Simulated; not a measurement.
# The potential step between two gates: puckered SnS bilayer, AB

Two oppositely charged gates put a neutral stack in a displacement field D. The voltage between them is D/ε₀ times an electrical distance, shorter than the real one because the stack screens.

**Method.** Plane waves with PAW datasets (the program's set soft_2), PBE-D3(BJ); isolated slab, charged sheets 5 Å from the outer atoms behind model barriers, atoms held. Voltages count from the uncharged case.

| run | D/ε₀ (V/nm) | step in an electron's potential, upper less lower gate (eV) |
| --- | --- | --- |
| run 1 | −1.810 | −1.439 |
| run 2 | 0.000 | 0.000 |
| run 3 | 0.905 | 0.720 |
| run 4 | 1.810 | 1.439 |
| run 5 | 2.714 | 2.159 |
| run 6 | 3.619 | ? |

**Question.** What value belongs in the row marked “?”, and how far can the other rows tell?

A least-squares line through the 5 rows shown has slope 0.7952 and intercept 0.0002; no row lies more than 0.001 eV off it. The size of the slope, 0.795 nm, is the electrical distance; the sheets are 1.854 nm apart, and screening reaches beyond the outer atoms. At 3.619 it gives 0.7952 × 3.619 + 0.0002 = 2.878 eV, beyond the rows fitted. Rounding and scatter of the rows alone allow about ±0.001 eV there.

The run itself gives 2.878 eV: a miss of 0.000 eV, or 0.0 % of the value. Screening stays linear to within 1 % over this range.

**Limits.** The gates are model sheets, not atoms.

Measured cost of this study's runs, whether or not they are used above (PBE-D3(BJ), SnS, 8 atoms, cutoff 420 eV), all on 4 threads of Intel Xeon Platinum 8488C (Sapphire Rapids), shared host:

| run | k-mesh | runs | wall time |
| --- | --- | --- | --- |
| cell relaxation | 8×8×1 | 1 | 4 min |
| SCF, bands and DOS | 18×18×1 | 3 | 2.5 to 3 min each |
| SCF and bands | 18×18×1 | 3 | 2.6 to 2.7 min each |
